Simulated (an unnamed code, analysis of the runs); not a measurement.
# Scatterers in a linear Au chain, part 5 of 6

Which defect blocks the current most, and in which spin?

unnamed code; DFT PBEsol, plane waves, PAW; relaxation of a chain's period (the session's first sound run).

So far, conductance of the junction (G₀): step 5 (transmission, 13 atoms, spin collinear, start atoms) 0.857; step 8 (the open system, 15 atoms, spin none, start network) 0.586. Also absolute moment (μB): step 4 (relaxing the junction, 13 atoms, spin collinear, start atoms) 4.54; step 5 4.57.

## Step 9: Landauer integrals, 15 atoms

This step: Landauer integrals over the computed T(E), interpolated linearly between its energies (analysis of the runs above).

This step gave:

```yaml
conductance_at_300_k_interpolated_from_t_e: 0.5849 G₀
thermopower_at_300_k: 11.15 μV/K
lorenz_number_over_l0: 0.9636
```

T(E) held rigid; rough near sharp steps of T(E). Table of conductance at 300 K by shift of the leads' level:

shift of the leads' level (eV), conductance at 300 K (G₀) and a bar from the least value:
```
     -1.6       0.65 #############
     -1.4       0.37 ######
     -1.2       0.61 ############
     -1.0       1.28 ##############################
     -0.8       0.96 #####################
     -0.6       0.96 ######################
     -0.4       0.78 #################
     -0.2       0.61 ############
      0.0       0.58 ###########
      0.2       0.40 ######
      0.4       0.28 ###
      0.6       0.21 #
      0.8       0.18 
      1.0       0.16 
      1.2       0.17 
      1.4       0.18 #
      1.6       0.22 ##
```

T(E) held rigid; rough near sharp steps of T(E). The thermopower at 300 K by shift of the leads' level:

shift of the leads' level (eV), thermopower at 300 K (μV/K) and a bar from the least value:
```
    -1.65       40.1 #######################
    -1.55       37.2 ######################
    -1.45        5.5 ##############
    -1.40      -20.8 ######
    -1.30      -19.1 #######
    -1.20      -35.6 ##
    -1.10      -39.0 #
    -1.05        7.7 ##############
    -0.95       65.2 ##############################
    -0.85      -43.9 
    -0.75       -7.0 ##########
    -0.65        6.1 ##############
    -0.60        7.9 ##############
    -0.50        7.2 ##############
    -0.40        9.4 ###############
    -0.30       10.1 ###############
    -0.20        1.4 ############
    -0.15       -2.6 ###########
    -0.05        5.9 ##############
     0.05       13.6 ################
     0.15       13.6 ################
     0.20       13.6 ################
     0.30       13.2 ################
     0.40       12.1 ###############
     0.50       10.5 ###############
     0.60        8.7 ##############
     0.65        7.7 ##############
     0.75        5.8 ##############
     0.85        3.9 #############
     0.95        2.1 #############
     1.05        0.4 ############
     1.10       -0.5 ############
     1.20       -2.1 ###########
     1.30       -3.7 ###########
     1.40       -5.3 ###########
     1.45       -6.0 ##########
     1.55       -7.5 ##########
     1.65       -8.8 ##########
```

The two levels move by half the bias each and T(E) is held rigid. Table of current from the zero-bias T(E) by bias:

| bias (V) | current from the zero-bias T(E) (μA) |
| --- | --- |
| 0.000 | 0 |
| 0.100 | 4.51 |
| 0.200 | 8.93 |
| 0.300 | 13.2 |
| 0.400 | 17.2 |
| 0.500 | 21.1 |
| 0.600 | 25.0 |
| 0.700 | 28.9 |
| 0.800 | 33.0 |
| 0.900 | 37.2 |
| 1.000 | 41.4 |
| 1.100 | 45.8 |
| 1.200 | 50.3 |
| 1.300 | 54.9 |
| 1.400 | 59.7 |
| 1.500 | 64.5 |
| 1.600 | 69.0 |
| 1.700 | 73.1 |
| 1.800 | 76.2 |
| 1.900 | 79.4 |
| 2.000 | 84.0 |

The thermopower is 11.2 μV/K. The Lorenz ratio is 0.96, where the Wiedemann-Franz law gives 1. Moving the level by up to 0.1 eV either way gives 0.17 to 14 μV/K.

## Step 10: Relaxation of the scattering region, 13 atoms, spin collinear, start atoms

This step: DFT PBEsol, plane waves, PAW; relaxation of a junction in a chain, ends held (unnamed code).

System of this step: linear Au chain, two Au replaced by Re, 3 periods apart. The cell holds 13 atoms: 11 Au and 2 Re. Its edges and angles: a = 7.500 Å, b = 7.500 Å, c = 33.425 Å, α = 90.0°, β = 90.0°, γ = 90.0°. Regions: held atoms, 8 atoms (8 Au); free atoms, 5 atoms (3 Au and 2 Re). Vacuum lies along a and b. The structure's axis is c.

5 atoms at the defect are free to relax, while 8 stay where the perfect chain has them, so that the ends still repeat as a lead.

Contents of input.yaml:

```yaml
crystal:
  lattice:
    - [7.5, 0.0, 0.0]
    - [0.0, 7.5, 0.0]
    - [0.0, 0.0, 33.4248]
  atoms:
    - { symbol: Au, position: [0.5, 0.5, 0.0] }
    - { symbol: Au, position: [0.5, 0.5, 0.075680333] }
    - { symbol: Au, position: [0.5, 0.5, 0.151360666] }
    - { symbol: Au, position: [0.5, 0.5, 0.227040999] }
    - { symbol: Au, position: [0.5, 0.5, 0.302721333] }
    - { symbol: Re, position: [0.5, 0.5, 0.382440583], spin: 2.0 }
    - { symbol: Au, position: [0.5, 0.5, 0.462159833] }
    - { symbol: Au, position: [0.5, 0.5, 0.537840167] }
    - { symbol: Re, position: [0.5, 0.5, 0.617559417], spin: 2.0 }
    - { symbol: Au, position: [0.5, 0.5, 0.697278667] }
    - { symbol: Au, position: [0.5, 0.5, 0.772959001] }
    - { symbol: Au, position: [0.5, 0.5, 0.848639334] }
    - { symbol: Au, position: [0.5, 0.5, 0.924319667] }
magnetization:
  spin_polarized: true
kpoints:
  mp_grid: { grid: [1, 1, 2] }
scf:
  occupations: { method: fermi_dirac, width: 0.05 }
hamiltonian:
  xc: pbesol
relax:
  constraints: [{ sites: [0, 1, 2, 3, 9, 10, 11, 12] }]
  f_tol: 0.03
  max_steps: 40
```

On the command line:

```console
dft run input.yaml --threads 4 --pin off --max-ram 8192MiB --backend cpu --events-out ev --progress --plain --runs-dir out
```

Numbers of over 12 decimals in the logs are rounded to 6 here.

What it wrote:

```text
[...]
Crystal: 13 atoms, lattice volume = 1880.145 Å³
Basis set: ecut = 420 eV, 36799 PW (Γ), exchange–correlation on 108×108×450 points (8 copies of the dense FFT grid, shifted against one another)
Bands: 146, of which v1, the nominal top of the filled ones, is band 120 counted from 1 (119 counted from 0)
Symmetry: 8 space group operations
k-points: 2
[...]
Starting moments: Σ|m| = 4 μB on 2 of 13 sites
[...]
SCF iter   1: F=—  HF=-164518.688852 eV  |F-HF|=—  |Δ(HF+E_count)|=         —  Δρ=1.39e-2 (↑1.24e-2 ↓1.39e-2)  dr2=2.26e1  dr2_m=8.05e-1  M=6.238 μB ∫|m|=6.312 μB  β_m=0.30  ethr=3.10e-3  ⟨swp⟩=6.5  Hψ=2108  notcnv=0  defer=17
[...]
SCF iter  21: F=-164519.463363 eV  HF=-164519.463373 eV  |F-HF|=9.79e-6  |Δ(HF+E_count)|=   2.03e-6  Δρ=8.79e-6 (↑8.77e-6 ↓8.79e-6)  dr2=1.18e-5  dr2_m=3.67e-8  M=-0.001 μB ∫|m|=10.310 μB  ethr=9.41e-9  ⟨swp⟩=2.2  Hψ=1899  notcnv=0
WARN: the starting moments were not kept: 1 of 2 ended reversed and 1 kept their direction, counting a site from 0.1 μB. The largest reversed, site 8 (counted from 0, in the order of the report's site_moments_mub), started with +2.0 μB and closes at -3.4e0 μB in its sphere. The net magnetisation is 6.8e-4 μB in size, at most 0.1 of the 4 μB that the starting moments add up to as vectors. The SCF closed on another mag [...]
SCF 1 converged in 21 iterations: F = -164519.463363 eV  dr2 = 1.18e-5
[...]
relax step   1: F+E_penalty+E_count = -164519.46336337 eV  Δ(F+E_penalty+E_count) = +0.000e0 eV  max|allowed force component| = 1.554e0 eV/Å  Δτ_max = 0.0000 Å  (21 SCF iters, dr2 threshold 2.25e-5 eV, accepted)
[...]
SCF iter  10: F=-164519.746652 eV  HF=-164519.746688 eV  |F-HF|=3.61e-5  |Δ(HF+E_count)|=   3.02e-5  Δρ=4.07e-5 (↑4.07e-5 ↓3.55e-5)  dr2=5.63e-5  dr2_m=2.22e-5  M=0.100 μB ∫|m|=10.311 μB  ethr=4.18e-8  ⟨swp⟩=2.8  Hψ=1955  notcnv=0
the starting moments were not kept: 1 of 2 ended reversed and 1 kept their direction, counting a site from 0.1 μB. The largest reversed, site 8 (counted from 0, in the order of the report's site_moments_mub), started with +2.0 μB and closes at -3.2e0 μB in its sphere. The net magnetisation is 9.9e-2 μB in size, at most 0.1 of the 4 μB that the starting moments add up to as vectors.
SCF 2 converged in 10 iterations: F = -164519.746652 eV  dr2 = 5.63e-5
[...]
relax step   2: F+E_penalty+E_count = -164519.74665223 eV  Δ(F+E_penalty+E_count) = -2.833e-1 eV  max|allowed force component| = 2.737e-1 eV/Å  Δτ_max = 0.1902 Å  (10 SCF iters, dr2 threshold 1.00e-4 eV, accepted)
SCF iter   1: F=—  HF=-164519.753348 eV  |F-HF|=—  |Δ(HF+E_count)|=         —  Δρ=3.82e-4 (↑3.50e-4 ↓3.82e-4)  dr2=9.31e-3  dr2_m=1.29e-3  M=0.114 μB ∫|m|=10.320 μB  β_m=0.65  ethr=1.25e-5  ⟨swp⟩=4.5  Hψ=1269  notcnv=0  defer=66
[...]
SCF iter  10: F=-164519.751508 eV  HF=-164519.751509 eV  |F-HF|=8.96e-7  |Δ(HF+E_count)|=   2.99e-6  Δρ=8.51e-6 (↑8.51e-6 ↓7.39e-6)  dr2=1.82e-6  dr2_m=9.92e-7  M=0.137 μB ∫|m|=10.342 μB  ethr=1.49e-9  ⟨swp⟩=2.0  Hψ=1885  notcnv=0
[...]
SCF 3 converged in 10 iterations: F = -164519.751508 eV  dr2 = 1.82e-6
relax step   3: F+E_penalty+E_count = -164519.75150832 eV  Δ(F+E_penalty+E_count) = -4.856e-3 eV  max|allowed force component| = 1.450e-2 eV/Å  Δτ_max = 0.0156 Å  (10 SCF iters, dr2 threshold 4.68e-6 eV, accepted)
[...]
SCF iter   8: F=-164519.751511 eV  HF=-164519.751511 eV  |F-HF|=2.80e-8  |Δ(HF+E_count)|=   1.72e-7  Δρ=7.78e-7 (↑7.78e-7 ↓7.10e-7)  dr2=2.07e-8  dr2_m=6.98e-9  M=0.143 μB ∫|m|=10.346 μB  ethr=2.67e-11  ⟨swp⟩=2.0  Hψ=1880  notcnv=0
[...]
SCF 4 converged in 8 iterations: F = -164519.751511 eV  dr2 = 2.07e-8
relax step   4: F+E_penalty+E_count = -164519.75151054 eV  Δ(F+E_penalty+E_count) = -2.215e-6 eV  max|allowed force component| = 1.458e-2 eV/Å  Δτ_max = 0.0000 Å  (8 SCF iters, accepted)
an SCF from ferromagnetic starting moments (0.00, 0.00, 0.00, 0.00, 0.00, -3.67, 0.00, 0.00, -3.65, 0.00, 0.00, 0.00, 0.00 Bohr magnetons, atom by atom) was not made, so that it is not known whether that order lies lower: the deck asks for what bars it, or types moments that do (magnetization.spin_polarized, in the input reference, names some of the keys), or the run goes by scf.lower_state_search: light, the default, which as a rule tries one only behind a close that has lost an order of both signs, or on which an open d or half-filled 4f shell of a PAW file has lost a moment that was set nearer to Hund's than to what is left; [rest of the remark cut]
SCF converged after 8 iterations
Magnetization: 0.1433 μB (119.5716 up, 119.4284 down)
Absolute magnetization: 10.3494 μB (∫|ρ↑−ρ↓|, with the PAW one-centre terms)
[...]
Per-site moments (μB) at R_I (Å): [(0.023086, 1.043460), (0.015378, 1.043460), (-0.000764793, 1.043460), (0.017269, 1.043460), (0.168122, 1.052525), (3.162755, 1.052525), (0.139616, 1.061128), (-0.137927, 1.060404), (-3.151331, 1.053295), (-0.161069, 1.043460), (-0.011428, 1.043460), (0.030799, 1.043460), (0.028849, 1.043460)]
Free energy (F): -164519.751511 eV
[...]
Internal energy: -164519.622803 eV  (E = F + TS)
E sigma→0 (E₀):  -164519.687157 eV
Entropy (-TS):   -0.128707 eV (-9.901 meV/atom)
Fermi energy:    -2.979652 eV
[...]
--- Forces (eV/Å), atoms counted from 1 ---
  atom   1  Au    -0.00000000     0.00000000    -0.00306472
  atom   2  Au    -0.00000000    -0.00000000    -0.09229924
  atom   3  Au     0.00000000    -0.00000000     0.09154155
  atom   4  Au     0.00000000     0.00000000     0.73843866
  atom   5  Au     0.00000000    -0.00000000     0.00392137
  atom   6  Re     0.00000000    -0.00000000     0.00071933
  atom   7  Au    -0.00000000    -0.00000000    -0.01458468
  atom   8  Au     0.00000000    -0.00000000     0.01048675
  atom   9  Re    -0.00000000    -0.00000000    -0.00865962
  atom  10  Au    -0.00000000     0.00000000    -0.95987344
  atom  11  Au     0.00000000    -0.00000000     0.19067975
  atom  12  Au    -0.00000000     0.00000000    -0.04789184
  atom  13  Au     0.00000000     0.00000000     0.09037111
  max |Σ_I F_I| component: 2.15e-4 eV/Å
--- Relaxed structure (4 steps of the walk, 4 accepted, 0 SCFs on fresh bases) ---
  F+E_penalty+E_count = -164519.75151054 eV   max|allowed force component| = 1.458e-2 eV/Å
  atoms:
    - { symbol: Au, position: [0.5, 0.5, 0.0] }
    - { symbol: Au, position: [0.5, 0.5, 0.075680333] }
    - { symbol: Au, position: [0.5, 0.5, 0.151360666] }
    - { symbol: Au, position: [0.5, 0.5, 0.227041] }
    - { symbol: Au, position: [0.5, 0.5, 0.307981] }
    - { symbol: Re, position: [0.5, 0.5, 0.384319] }
    - { symbol: Au, position: [0.5, 0.5, 0.461281] }
    - { symbol: Au, position: [0.5, 0.5, 0.543976] }
    - { symbol: Re, position: [0.5, 0.5, 0.620885] }
    - { symbol: Au, position: [0.5, 0.5, 0.697278667] }
    - { symbol: Au, position: [0.5, 0.5, 0.772959001] }
    - { symbol: Au, position: [0.5, 0.5, 0.848639] }
    - { symbol: Au, position: [0.5, 0.5, 0.924320] }
```

Run time: 84 s. Hardware: 4 threads of Arm Neoverse V2, shared host; peak memory 4.4 GiB.

The steps of the relaxation:

| step | energy less that of the first step (eV) | largest force component (eV/Å) |
| --- | --- | --- |
| 1 | 0.0000 | 1.5537 |
| 2 | -0.2833 | 0.2737 |
| 3 | -0.2881 | 0.0145 |
| 4 | -0.2881 | 0.0146 |

The atoms that moved most (Å):

| atom | dx | dy | dz | length |
| --- | --- | --- | --- | --- |
| Au8 | 0.000 | 0.000 | 0.205 | 0.205 |
| Au5 | 0.000 | 0.000 | 0.176 | 0.176 |
| Re9 | 0.000 | 0.000 | 0.111 | 0.111 |
| Re6 | 0.000 | 0.000 | 0.063 | 0.063 |
| Au7 | 0.000 | 0.000 | -0.029 | 0.029 |

The relaxed structure:

```cif
data_structure
_symmetry_space_group_name_H-M 'P 1'
_symmetry_Int_Tables_number 1
_cell_length_a 7.5000
_cell_length_b 7.5000
_cell_length_c 33.4248
_cell_angle_alpha 90.000
_cell_angle_beta 90.000
_cell_angle_gamma 90.000
_cell_volume 1880.14
loop_
_atom_site_label
_atom_site_type_symbol
_atom_site_fract_x
_atom_site_fract_y
_atom_site_fract_z
_atom_site_occupancy
Au1 Au 0.50000 0.50000 0.00000 1
Au2 Au 0.50000 0.50000 0.07568 1
Au3 Au 0.50000 0.50000 0.15136 1
Au4 Au 0.50000 0.50000 0.22704 1
Au5 Au 0.50000 0.50000 0.30798 1
Re6 Re 0.50000 0.50000 0.38432 1
Au7 Au 0.50000 0.50000 0.46128 1
Au8 Au 0.50000 0.50000 0.54398 1
Re9 Re 0.50000 0.50000 0.62089 1
Au10 Au 0.50000 0.50000 0.69728 1
Au11 Au 0.50000 0.50000 0.77296 1
Au12 Au 0.50000 0.50000 0.84864 1
Au13 Au 0.50000 0.50000 0.92432 1
```

This step gave:

* energy at zero smearing: -164519.6872 eV
* total moment: 0.1433 μB
* absolute moment: 10.35 μB

Site moment by atom:

| atom | site moment (μB) |
| --- | --- |
| Au1 | 0.02 |
| Au2 | 0.02 |
| Au3 | 0.00 |
| Au4 | 0.02 |
| Au5 | 0.17 |
| Re6 | 3.16 |
| Au7 | 0.14 |
| Au8 | -0.14 |
| Re9 | -3.15 |
| Au10 | -0.16 |
| Au11 | -0.01 |
| Au12 | 0.03 |
| Au13 | 0.03 |

The largest force component on a free atom ends at 0.015 eV/Å, under the limit of 0.03. The first Re ends nearest to Au at 2.55 Å and Au at 2.57 Å; its sphere holds +3.16 μB.

## Step 11: Transmission, 13 atoms, spin collinear, start atoms (run 2)

This step: DFT PBEsol, plane waves, PAW; transmission of a junction in a chain (unnamed code).

The transmission is computed for this geometry, now with spin, unlike the transmission run before, since moments are present or seeded here.

Contents of input.yaml:

```yaml
crystal:
  lattice:
    - [7.5, 0.0, 0.0]
    - [0.0, 7.5, 0.0]
    - [0.0, 0.0, 33.4248]
  atoms:
    - { symbol: Au, position: [0.5, 0.5, 0.0] }
    - { symbol: Au, position: [0.5, 0.5, 0.075680333] }
    - { symbol: Au, position: [0.5, 0.5, 0.151360666] }
    - { symbol: Au, position: [0.5, 0.5, 0.227040999] }
    - { symbol: Au, position: [0.5, 0.5, 0.3079811355], spin: 0.17 }
    - { symbol: Re, position: [0.5, 0.5, 0.384318902], spin: 3.16 }
    - { symbol: Au, position: [0.5, 0.5, 0.4612806877], spin: 0.14 }
    - { symbol: Au, position: [0.5, 0.5, 0.5439757699], spin: -0.14 }
    - { symbol: Re, position: [0.5, 0.5, 0.6208850415], spin: -3.15 }
    - { symbol: Au, position: [0.5, 0.5, 0.697278667] }
    - { symbol: Au, position: [0.5, 0.5, 0.772959001] }
    - { symbol: Au, position: [0.5, 0.5, 0.848639334] }
    - { symbol: Au, position: [0.5, 0.5, 0.924319667] }
magnetization:
  spin_polarized: true
kpoints:
  mp_grid: { grid: [1, 1, 4] }
scf:
  occupations: { method: fermi_dirac, width: 0.05 }
hamiltonian:
  xc: pbesol
output:
  transmission:
    e_range: [-2, 2]
    de: 0.035
    kmesh: [1, 1]
    reduced_basis: true
    leads: [[12, 0]]
  dos: { projected: true, e_range: [-4, 3] }
  write_potential: true
  write_density: true
  volumetric_format: npy
```

What it wrote:

```text
[...]
Crystal: 13 atoms, lattice volume = 1880.145 Å³
Basis set: ecut = 420 eV, 36799 PW (Γ)
Bands: 148, of which v1, the nominal top of the filled ones, is band 120 counted from 1 (119 counted from 0)
Symmetry: 8 space group operations
[...]
k-points: 3 of 4 (time reversal used)
[...]
Starting moments: Σ|m| = 6.76 μB on 5 of 13 sites
[...]
SCF iter   1: F=—  HF=-164521.187526 eV  |F-HF|=—  |Δ(HF+E_count)|=         —  Δρ=1.19e-2 (↑1.14e-2 ↓1.19e-2)  dr2=1.76e1  dr2_m=5.75e-1  M=0.397 μB ∫|m|=9.080 μB  β_m=0.30  ethr=3.10e-3  ⟨swp⟩=7.3  Hψ=3607  notcnv=0  defer=5
[...]
SCF iter  20: F=-164519.769016 eV  HF=-164519.769016 eV  |F-HF|=3.61e-8  |Δ(HF+E_count)|=   5.59e-8  Δρ=3.40e-7 (↑2.67e-7 ↓3.40e-7)  dr2=3.24e-8  dr2_m=2.77e-10  M=0.187 μB ∫|m|=10.344 μB  ethr=2.52e-11  ⟨swp⟩=15.0  Hψ=4657  notcnv=0
SCF 1 converged in 20 iterations: F = -164519.769016 eV  dr2 = 3.24e-8
[...]
transmission: 86 of 516 steps passed
transmission: 129 of 516 steps passed
[...]
transmission: 516 of 516 steps passed
[...]
SCF converged after 20 iterations
Magnetization: 0.1872 μB (119.5936 up, 119.4064 down)
Absolute magnetization: 10.3478 μB (∫|ρ↑−ρ↓|, with the PAW one-centre terms)
[...]
Per-site moments (μB) at R_I (Å): [(0.030354, 1.043460), (0.019113, 1.043460), (0.000948596, 1.043460), (0.015107, 1.043460), (0.166955, 1.052525), (3.161265, 1.052525), (0.139538, 1.061128), (-0.137824, 1.060404), (-3.148292, 1.053295), (-0.157637, 1.043460), (-0.00378952, 1.043460), (0.039439, 1.043460), (0.038725, 1.043460)]
Free energy (F): -164519.769016 eV
[...]
Internal energy: -164519.643266 eV  (E = F + TS)
E sigma→0 (E₀):  -164519.706141 eV
Entropy (-TS):   -0.125750 eV (-9.673 meV/atom)
Fermi energy:    -3.012479 eV
[...]
--- Band table (eV; the first three rows and the last of 6) ---
  k-point 0 ↑: bands = [... 116 lower, -3.2290, -3.1171, -3.1171, -3.0036, -2.8020, -1.6752, -1.5770, -1.5770, ... 24 higher]
  k-point 1 ↑: bands = [... 116 lower, -3.2357, -3.1592, -3.1136, -3.1136, -2.5730, -1.7245, -1.6506, -1.5770, ... 24 higher]
  k-point 2 ↑: bands = [... 116 lower, -3.3028, -3.2157, -3.1102, -3.1102, -2.2984, -2.0438, -1.6676, -1.5771, ... 24 higher]
  k-point 2 ↓: bands = [... 116 lower, -3.2981, -3.2077, -3.0768, -3.0768, -2.3094, -2.0271, -1.6518, -1.5583, ... 24 higher]
--- Transmission ---
  basis      : 497 plane waves across, 43 finite elements along
  points     : 1, standing for a mesh of 1 x 1
[...]
filled         : 43.7 meV under the level at which it is neutral
    channels       : 3.000000e0 up, 3.000000e0 down
[...]
junction   : crystal 0 to crystal 0, -0.57 to 30.33 Å
    transmission   : 7.286883e-1 up, 7.320363e-1 down
[...]
conductance    : 1.0075e14 S/m² at 300 K (1.0218e14 on every other energy)
[...]
resistance     : 7.2683e-3 Ω µm² beyond half of each lead's own
```

Elapsed: 2.4 min, on 4 threads; peak memory 4.8 GiB.

This step gave:

```
energy at zero smearing                                       : -164519.7061 eV
total moment                                                  : 0.1872 μB
transmission at the energy nearest the Fermi level, spin up   : 0.7287
transmission at the energy nearest the Fermi level, spin down : 0.7320
channels at the energy nearest the Fermi level, spin down     : 3
step of the lead's Hamiltonian                                : 42.7 meV
conductance of the junction                                   : 0.7314 G₀
```

The transmission by energy, zero at the Fermi level:

| energy (eV) | spin up | spin down |
| --- | --- | --- |
| -2.000 | 0.290 | 0.321 |
| -1.790 | 0.152 | 0.159 |
| -1.615 | 0.135 | 0.112 |
| -1.545 | 0.795 | 0.150 |
| -1.405 | 0.0373 | 0.0160 |
| -1.335 | 0.690 | 0.0374 |
| -1.195 | 0.0576 | 0.0106 |
| -1.160 | 0.627 | 0.964 |
| -1.055 | 0.958 | 0.717 |
| -0.985 | 0.835 | 0.638 |
| -0.810 | 0.930 | 0.872 |
| -0.740 | 1.02 | 0.964 |
| -0.705 | 1.00 | 0.972 |
| -0.600 | 0.924 | 0.910 |
| -0.390 | 0.797 | 0.790 |
| -0.215 | 0.789 | 0.784 |
| -0.005 | 0.729 | 0.732 |
| 0.205 | 0.744 | 0.743 |
| 0.415 | 0.754 | 0.744 |
| 0.590 | 0.768 | 0.746 |
| 0.800 | 0.795 | 0.759 |
| 1.010 | 0.832 | 0.785 |
| 1.185 | 0.870 | 0.820 |
| 1.325 | 0.947 | 0.907 |
| 1.395 | 0.865 | 0.771 |
| 1.605 | 0.930 | 0.880 |
| 1.815 | 0.961 | 0.929 |

(Part 5 of 6 ends here.)

[Logs are printed without paths, hosts, clocks, repeated set-up lines and the standing remarks that a program may print on its own settings, such as how far it seeks lower states.]

[Hosts, paths, dates, database ids (printed as entryN), source tags and the programs' standing remarks are cut or masked in the printed files.]
